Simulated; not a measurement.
# Br on Ru(0001): change of the work function, part 2 of 4

Aim: the work function of Ru(0001) at several coverages of Br (fcc site), and the dipole that each adsorbate carries.

Plane-wave DFT, PBE, built-in PAW.

So far, work function, upper face (eV): step 2 (the clean slab) 5.05.

## (3) Adsorbate added, k-mesh 4×4×1, coverage 0.111 ML

System of this step: Br/Ru(0001). The cell holds 37 atoms: 36 Ru and 1 Br. Its edges and angles: a = 8.100 Å, b = 8.100 Å, c = 26.634 Å, α = 90.0°, β = 90.0°, γ = 60.0°. Vacuum lies along c.

The clean slab as it ended is repeated in the plane and the adsorbate is set on one face; the cell's size fixes the coverage, and the k-mesh shrinks with it to keep the sampling density about even. Adsorbate and upper layers relax, since the dipole depends on the height.

input.yaml

```yaml
crystal:
  lattice:
    - [8.1, 0.0, 0.0]
    - [4.05, 7.0148057706, 0.0]
    - [0.0, 0.0, 26.6344171137]
  atoms:
    - { symbol: Ru, position: [0.2222222222, 0.2222222222, 0.3379086526] }
    - { symbol: Ru, position: [0.0, 0.0, 0.4181957485] }
    - { symbol: Ru, position: [0.2222222222, 0.2222222222, 0.4992108029] }
    - { symbol: Ru, position: [0.0, 0.0, 0.5774974233] }
    - { symbol: Ru, position: [0.2222222222, 0.5555555556, 0.3379086526] }
    - { symbol: Ru, position: [0.0, 0.3333333333, 0.4181957485] }
    - { symbol: Ru, position: [0.2222222222, 0.5555555556, 0.4992108029] }
    - { symbol: Ru, position: [0.0, 0.3333333333, 0.5774974233] }
    - { symbol: Ru, position: [0.2222222222, 0.8888888889, 0.3379086526] }
    - { symbol: Ru, position: [0.0, 0.6666666667, 0.4181957485] }
    - { symbol: Ru, position: [0.2222222222, 0.8888888889, 0.4992108029] }
    - { symbol: Ru, position: [0.0, 0.6666666667, 0.5774974233] }
    - { symbol: Ru, position: [0.5555555556, 0.2222222222, 0.3379086526] }
    - { symbol: Ru, position: [0.3333333333, 0.0, 0.4181957485] }
    - { symbol: Ru, position: [0.5555555556, 0.2222222222, 0.4992108029] }
    - { symbol: Ru, position: [0.3333333333, 0.0, 0.5774974233] }
    - { symbol: Ru, position: [0.5555555556, 0.5555555556, 0.3379086526] }
    - { symbol: Ru, position: [0.3333333333, 0.3333333333, 0.4181957485] }
    - { symbol: Ru, position: [0.5555555556, 0.5555555556, 0.4992108029] }
    - { symbol: Ru, position: [0.3333333333, 0.3333333333, 0.5774974233] }
    - { symbol: Ru, position: [0.5555555556, 0.8888888889, 0.3379086526] }
    - { symbol: Ru, position: [0.3333333333, 0.6666666667, 0.4181957485] }
    - { symbol: Ru, position: [0.5555555556, 0.8888888889, 0.4992108029] }
    - { symbol: Ru, position: [0.3333333333, 0.6666666667, 0.5774974233] }
    - { symbol: Ru, position: [0.8888888889, 0.2222222222, 0.3379086526] }
    - { symbol: Ru, position: [0.6666666667, 0.0, 0.4181957485] }
    - { symbol: Ru, position: [0.8888888889, 0.2222222222, 0.4992108029] }
    - { symbol: Ru, position: [0.6666666667, 0.0, 0.5774974233] }
    - { symbol: Ru, position: [0.8888888889, 0.5555555556, 0.3379086526] }
    - { symbol: Ru, position: [0.6666666667, 0.3333333333, 0.4181957485] }
    - { symbol: Ru, position: [0.8888888889, 0.5555555556, 0.4992108029] }
    - { symbol: Ru, position: [0.6666666667, 0.3333333333, 0.5774974233] }
    - { symbol: Ru, position: [0.8888888889, 0.8888888889, 0.3379086526] }
    - { symbol: Ru, position: [0.6666666667, 0.6666666667, 0.4181957485] }
    - { symbol: Ru, position: [0.8888888889, 0.8888888889, 0.4992108029] }
    - { symbol: Ru, position: [0.6666666667, 0.6666666667, 0.5774974233] }
    - { symbol: Br, position: [0.1111111111, 0.1111111111, 0.6620913474] }
kpoints:
  mp_grid: { grid: [4, 4, 1] }
hamiltonian:
  xc: pbe
scf:
  occupations: { method: fermi_dirac, width: 0.1 }
  convergence: { dr2_threshold: 1.0e-08 }
efield:
  axis: 3
  dipole_correction: true
  ramp_position: 0.97
  ramp_width: 0.06
relax:
  f_tol: 0.02
  max_steps: 60
  constraints:
    - { sites: [0, 1, 4, 5, 8, 9, 12, 13, 16, 17, 20, 21, 24, 25, 28, 29, 32, 33] }
output:
  write_potential: true
  write_density: true
  volumetric_format: npy
```

On the command line:

```bash
dft run input.yaml --threads 4 --pin off --max-ram 16384MiB --backend cpu --events-out ev --progress --plain --runs-dir out
```

Numbers of over 12 decimals in the logs are rounded to 6 here.

The program printed:

```text
[...]
Crystal: 37 atoms, lattice volume = 1513.366 Å³
Basis set: ecut = 420 eV, 29663 PW (Γ), exchange–correlation on 120×120×360 points (8 copies of the dense FFT grid, shifted against one another)
Bands: 350, of which v1, the nominal top of the filled ones, is band 292 counted from 1 (291 counted from 0)
Symmetry: 6 space group operations
[...]
k-points: 4 of 16 (time reversal used)
[...]
SCF iter   1: F=—  HF=-214399.870861 eV  |F-HF|=—  |Δ(HF+E_count)|=         —  Δρ=8.62e-3  dr2=6.10e0  ethr=1.77e-3  p=0.053 e·Å  D=6.33e-3 V/Å  ΔV_dip=-0.17 eV  dr2_dipole=3.36e-1  V_vac-E_F(+/−)=4.55/4.72 eV  ⟨swp⟩=9.2  Hψ=6605  notcnv=0  defer=3
[...]
SCF iter  10: F=-214399.748073 eV  HF=-214399.748073 eV  |F-HF|=9.62e-8  |Δ(HF+E_count)|=   3.14e-8  Δρ=5.48e-7  dr2=4.14e-9  ethr=1.72e-12  p=0.052 e·Å  D=6.19e-3 V/Å  ΔV_dip=-0.16 eV  dr2_dipole=5.91e-10  V_vac-E_F(+/−)=4.89/5.06 eV  ⟨swp⟩=10.0  Hψ=10343  notcnv=0
SCF 1 converged in 10 iterations: F = -214399.748073 eV  dr2 = 4.14e-9
[...]
relax step   1: F+E_penalty+E_count = -214399.74807301 eV  Δ(F+E_penalty+E_count) = +0.000e0 eV  max|allowed force component| = 9.449e-1 eV/Å  Δτ_max = 0.0000 Å  (10 SCF iters, accepted)
[...]
SCF iter   9: F=-214399.857594 eV  HF=-214399.857594 eV  |F-HF|=4.28e-8  |Δ(HF+E_count)|=   1.09e-7  Δρ=5.00e-7  dr2=5.82e-9  ethr=1.72e-12  p=0.099 e·Å  D=1.18e-2 V/Å  ΔV_dip=-0.31 eV  dr2_dipole=6.17e-11  V_vac-E_F(+/−)=4.75/5.06 eV  ⟨swp⟩=10.8  Hψ=10541  notcnv=0
SCF 2 converged in 9 iterations: F = -214399.857594 eV  dr2 = 5.82e-9
relax step   2: F+E_penalty+E_count = -214399.85759386 eV  Δ(F+E_penalty+E_count) = -1.095e-1 eV  max|allowed force component| = 1.434e-1 eV/Å  Δτ_max = 0.1905 Å  (9 SCF iters, accepted)
SCF iter   1: F=—  HF=-214399.864333 eV  |F-HF|=—  |Δ(HF+E_count)|=         —  Δρ=7.09e-4  dr2=1.96e-2  ethr=1.58e-5  p=0.099 e·Å  D=1.18e-2 V/Å  ΔV_dip=-0.31 eV  dr2_dipole=3.06e-3  V_vac-E_F(+/−)=4.75/5.06 eV  ⟨swp⟩=3.0  Hψ=3077  notcnv=0  defer=3
[...]
SCF iter   8: F=-214399.865110 eV  HF=-214399.865110 eV  |F-HF|=2.81e-8  |Δ(HF+E_count)|=   5.39e-8  Δρ=5.12e-7  dr2=6.92e-9  ethr=1.72e-12  p=0.097 e·Å  D=1.16e-2 V/Å  ΔV_dip=-0.31 eV  dr2_dipole=6.13e-11  V_vac-E_F(+/−)=4.75/5.06 eV  ⟨swp⟩=8.8  Hψ=11211  notcnv=0
SCF 3 converged in 8 iterations: F = -214399.865110 eV  dr2 = 6.92e-9
relax step   3: F+E_penalty+E_count = -214399.86510999 eV  Δ(F+E_penalty+E_count) = -7.516e-3 eV  max|allowed force component| = 2.265e-2 eV/Å  Δτ_max = 0.0319 Å  (8 SCF iters, accepted)
SCF iter   1: F=—  HF=-214399.863825 eV  |F-HF|=—  |Δ(HF+E_count)|=         —  Δρ=1.55e-4  dr2=1.40e-3  ethr=9.40e-7  p=0.097 e·Å  D=1.16e-2 V/Å  ΔV_dip=-0.31 eV  dr2_dipole=2.83e-4  V_vac-E_F(+/−)=4.75/5.06 eV  ⟨swp⟩=2.0  Hψ=2275  notcnv=0  defer=3
[...]
SCF iter   6: F=-214399.865327 eV  HF=-214399.865327 eV  |F-HF|=1.20e-7  |Δ(HF+E_count)|=   4.76e-7  Δρ=6.20e-7  dr2=6.90e-9  ethr=1.72e-12  p=0.098 e·Å  D=1.17e-2 V/Å  ΔV_dip=-0.31 eV  dr2_dipole=7.77e-10  V_vac-E_F(+/−)=4.75/5.06 eV  ⟨swp⟩=10.5  Hψ=10400  notcnv=0
SCF 4 converged in 6 iterations: F = -214399.865327 eV  dr2 = 6.90e-9
relax step   4: F+E_penalty+E_count = -214399.86532741 eV  Δ(F+E_penalty+E_count) = -2.174e-4 eV  max|allowed force component| = 6.386e-3 eV/Å  Δτ_max = 0.0034 Å  (6 SCF iters, accepted)
NSCF: frozen V_eff on 4 k-points
[...]
WARN: The output density's exchange-correlation potential varies sharply where the density is thin. Do not read a vacuum level from v_tot or v_xc, or from such a field of the output density. On a cell that repeats whose density bears no net charge and no dipole along the vacuum's axis use v_es (v_loc + v_h of the components); under efield.dipole_correction with no amplitude use v_es + v_field, which holds any externa [...]
SCF converged after 6 iterations
Free energy (F): -214399.865327 eV
[...]
Internal energy: -214398.466189 eV  (E = F + TS)
E sigma→0 (E₀):  -214399.165758 eV
Entropy (-TS):   -1.399138 eV (-37.815 meV/atom)
Fermi energy:    4.512547 eV
Dipole field:    D = 0.011676 V/Å  (p = 0.097649 e·Å, saw-weighted, corrected)
Work function:   Φ+ = 4.7542 eV   Φ− = 5.0651 eV
[...]
--- Forces (eV/Å), atoms counted from 1 ---
  atom   1  Ru    -0.01360406    -0.00785431     0.46459331
  atom   2  Ru    -0.03498955    -0.02020123    -0.40715269
  atom   3  Ru     0.00022280     0.00012863    -0.00058996
  atom   4  Ru    -0.00198505    -0.00114607     0.00173975
  atom   5  Ru    -0.03985263     0.02300892     0.47712526
  atom   6  Ru    -0.00000000     0.04040246    -0.40715269
  atom   7  Ru     0.00025410    -0.00014670     0.00482207
  atom   8  Ru    -0.00000000     0.00229214     0.00173975
  atom   9  Ru     0.00000000     0.01570862     0.46459331
  atom  10  Ru     0.01169338    -0.00675118    -0.53884675
  atom  11  Ru     0.00000000    -0.00025727    -0.00058996
  atom  12  Ru     0.00255726    -0.00147643     0.00080386
  atom  13  Ru     0.00000000    -0.04601785     0.47712526
  atom  14  Ru     0.03498955    -0.02020123    -0.40715269
  atom  15  Ru     0.00000000     0.00029340     0.00482207
  atom  16  Ru     0.00198505    -0.00114607     0.00173975
  atom  17  Ru     0.03985263     0.02300892     0.47712526
  atom  18  Ru    -0.02341754    -0.01352012    -0.46109549
  atom  19  Ru    -0.00025410    -0.00014670     0.00482207
  atom  20  Ru     0.00553032     0.00319293    -0.00140694
  atom  21  Ru     0.01012753    -0.00584713     0.46573819
  atom  22  Ru    -0.00000000     0.02704024    -0.46109549
  atom  23  Ru    -0.00044214     0.00025527    -0.00476285
  atom  24  Ru    -0.00000000    -0.00638586    -0.00140694
  atom  25  Ru     0.01360406    -0.00785431     0.46459331
  atom  26  Ru    -0.00000000     0.01350235    -0.53884675
  atom  27  Ru    -0.00022280     0.00012863    -0.00058996
  atom  28  Ru    -0.00000000     0.00295287     0.00080386
  atom  29  Ru     0.00000000     0.01169426     0.46573819
  atom  30  Ru     0.02341754    -0.01352012    -0.46109549
  atom  31  Ru     0.00000000    -0.00051054    -0.00476285
  atom  32  Ru    -0.00553032     0.00319293    -0.00140694
  atom  33  Ru    -0.01012753    -0.00584713     0.46573819
  atom  34  Ru    -0.01169338    -0.00675118    -0.53884675
  atom  35  Ru     0.00044214     0.00025527    -0.00476285
  atom  36  Ru    -0.00255726    -0.00147643     0.00080386
  atom  37  Br     0.00000000     0.00000000    -0.00276668
  max |Σ_I F_I| component: 1.37e-4 eV/Å
--- Band table (eV) ---
  k-point 0: bands = [... 288 lower, 4.7876, 4.7876, 4.8017, 4.8252, 4.8252, 4.8295, 4.8628, 4.8853, ... 54 higher]
  k-point 1: bands = [... 288 lower, 4.4518, 4.4541, 4.5220, 4.5421, 4.6021, 4.6056, 4.6567, 4.6776, ... 54 higher]
  k-point 2: bands = [... 288 lower, 4.2422, 4.3033, 4.4018, 4.5034, 4.5182, 4.6108, 4.6639, 4.7156, ... 54 higher]
  k-point 3: bands = [... 288 lower, 4.2518, 4.3410, 4.3520, 4.3668, 4.5025, 4.5462, 4.5626, 4.6201, ... 54 higher]
--- Relaxed structure (4 steps of the walk, 4 accepted, 0 SCFs on fresh bases) ---
  F+E_penalty+E_count = -214399.86532741 eV   max|allowed force component| = 6.386e-3 eV/Å
  atoms:
    - { symbol: Ru, position: [0.222222, 0.222222, 0.337909] }
    - { symbol: Ru, position: [1.1111101403313758e-11, 1.1111101403313757e-11, 0.4181957485] }
    - { symbol: Ru, position: [0.222330, 0.222330, 0.499042] }
    - { symbol: Ru, position: [-0.00116277, -0.00116277, 0.578049] }
    - { symbol: Ru, position: [0.222222, 0.555556, 0.337909] }
    - { symbol: Ru, position: [1.1111139786024182e-11, 0.333333, 0.4181957485] }
    - { symbol: Ru, position: [0.221890, 0.555722, 0.499107] }
    - { symbol: Ru, position: [-0.00116277, 0.335659, 0.578049] }
    - { symbol: Ru, position: [0.222222, 0.888889, 0.337909] }
    - { symbol: Ru, position: [-2.2222168549745902e-11, 0.666667, 0.4181957485] }
    - { symbol: Ru, position: [0.222330, 0.888674, 0.499042] }
    - { symbol: Ru, position: [0.000381846, 0.666476, 0.577143] }
    - { symbol: Ru, position: [0.555556, 0.222222, 0.337909] }
    - { symbol: Ru, position: [0.333333, 1.1111101403313757e-11, 0.4181957485] }
    - { symbol: Ru, position: [0.555722, 0.221890, 0.499107] }
    - { symbol: Ru, position: [0.335659, -0.00116277, 0.578049] }
    - { symbol: Ru, position: [0.555556, 0.555556, 0.337909] }
    - { symbol: Ru, position: [0.333333, 0.333333, 0.4181957485] }
    - { symbol: Ru, position: [0.555722, 0.555722, 0.499107] }
    - { symbol: Ru, position: [0.335468, 0.335468, 0.577174] }
    - { symbol: Ru, position: [0.555556, 0.888889, 0.337909] }
    - { symbol: Ru, position: [0.333333, 0.666667, 0.4181957485] }
    - { symbol: Ru, position: [0.556127, 0.888603, 0.499334] }
    - { symbol: Ru, position: [0.335468, 0.662397, 0.577174] }
    - { symbol: Ru, position: [0.888889, 0.222222, 0.337909] }
    - { symbol: Ru, position: [0.666667, -2.2222234688031943e-11, 0.4181957485] }
    - { symbol: Ru, position: [0.888674, 0.222330, 0.499042] }
    - { symbol: Ru, position: [0.666476, 0.000381846, 0.577143] }
    - { symbol: Ru, position: [0.888889, 0.555556, 0.337909] }
    - { symbol: Ru, position: [0.666667, 0.333333, 0.4181957485] }
    - { symbol: Ru, position: [0.888603, 0.556127, 0.499334] }
    - { symbol: Ru, position: [0.662397, 0.335468, 0.577174] }
    - { symbol: Ru, position: [0.888889, 0.888889, 0.337909] }
    - { symbol: Ru, position: [0.666667, 0.666667, 0.4181957485] }
    - { symbol: Ru, position: [0.888603, 0.888603, 0.499334] }
    - { symbol: Ru, position: [0.666476, 0.666476, 0.577143] }
    - { symbol: Br, position: [0.111111, 0.111111, 0.656009] }
```

Wall time 7.5 min (4 threads of Arm Neoverse V1, shared host); peak memory 8.8 GiB.

This run has no spin polarisation although its electron count is odd.

Step by step:

```tsv
step	energy less that of the first step (eV)	largest force component (eV/Å)
1	0.0000	0.9449
2	-0.1095	0.1434
3	-0.1170	0.0226
4	-0.1173	0.0064
```

Forces are held to the 6 operations that the run works with; a distortion that breaks them can't arise in this run.

The atoms that moved most (Å):

```tsv
atom	dx	dy	dz	length
Br37	0.000	0.000	-0.162	0.162
Ru24	0.000	-0.030	-0.009	0.031
Ru32	-0.026	0.015	-0.009	0.031
Ru20	0.026	0.015	-0.009	0.031
Ru4	-0.014	-0.008	0.015	0.022
Ru16	0.014	-0.008	0.015	0.022
Ru8	0.000	0.016	0.015	0.022
Ru12	0.002	-0.001	-0.009	0.010
```

The relaxed structure:

```xyz
37
Lattice="8.1000 0.0000 0.0000 4.0500 7.0148 0.0000 0.0000 0.0000 26.6344" Properties=species:S:1:pos:R:3
Ru    2.7000    1.5588    9.0000
Ru    0.0000    0.0000   11.1384
Ru    2.7013    1.5596   13.2917
Ru   -0.0141   -0.0082   15.3960
Ru    4.0500    3.8971    9.0000
Ru    1.3500    2.3383   11.1384
Ru    4.0480    3.8983   13.2934
Ru    1.3500    2.3546   15.3960
Ru    5.4000    6.2354    9.0000
Ru    2.7000    4.6765   11.1384
Ru    5.4000    6.2339   13.2917
Ru    2.7023    4.6752   15.3719
Ru    5.4000    1.5588    9.0000
Ru    2.7000    0.0000   11.1384
Ru    5.4000    1.5565   13.2934
Ru    2.7141   -0.0082   15.3960
Ru    6.7500    3.8971    9.0000
Ru    4.0500    2.3383   11.1384
Ru    6.7520    3.8983   13.2934
Ru    4.0759    2.3532   15.3727
Ru    8.1000    6.2354    9.0000
Ru    5.4000    4.6765   11.1384
Ru    8.1035    6.2334   13.2995
Ru    5.4000    4.6466   15.3727
Ru    8.1000    1.5588    9.0000
Ru    5.4000    0.0000   11.1384
Ru    8.0987    1.5596   13.2917
Ru    5.4000    0.0027   15.3719
Ru    9.4500    3.8971    9.0000
Ru    6.7500    2.3383   11.1384
Ru    9.4500    3.9011   13.2995
Ru    6.7241    2.3532   15.3727
Ru   10.8000    6.2354    9.0000
Ru    8.1000    4.6765   11.1384
Ru   10.7965    6.2334   13.2995
Ru    8.0977    4.6752   15.3719
Br    1.3500    0.7794   17.4724
```

This step gave:

- energy at zero smearing: -214399.1658 eV
- work function, upper face: 4.754 eV
- work function, lower face: 5.065 eV
- dipole along the normal: 0.09765 e·Å
- step between the vacuum levels: -0.3110 eV

Running mean over 2.138 Å of the planar mean; the ramp of the sawtooth is left out. Electron's electrostatic potential energy less the Fermi level against z:

```tsv
z (Å)	electron's electrostatic potential energy less the Fermi level (eV)
4	5.06
5	5.06
6	4.97
7	3.93
8	-6.27
9	-14.2
10	-14.7
11	-14.8
12	-14.7
13	-14.9
14	-15.4
15	-14.9
16	-11.8
17	0.165
18	3.04
19	4.42
20	4.74
21	4.75
22	4.75
23	4.75
```

The relaxation took 4 steps and lowered the energy by 0.12 eV; the largest force on the free atoms ends at 0.0064 eV/Å.

The covered face has 4.75 eV, -0.29 eV against the clean one; the bare back face has moved by -0.01 eV, a measure of how thin the slab is.

(Part 2 of 4 ends here.)

[Logs are printed without paths, hosts, clocks, repeated set-up lines and the standing remarks that a program may print on its own settings, such as how far it seeks lower states.]

[Hosts, paths, dates, database ids (printed as entryN), source tags and the programs' standing remarks are cut or masked in the printed files.]

[Maps of the electrostatic potential energy from the program leave out the sawtooth potential of an applied field or a dipole correction, so their vacuum need not be flat; planar profiles and work functions include it.]
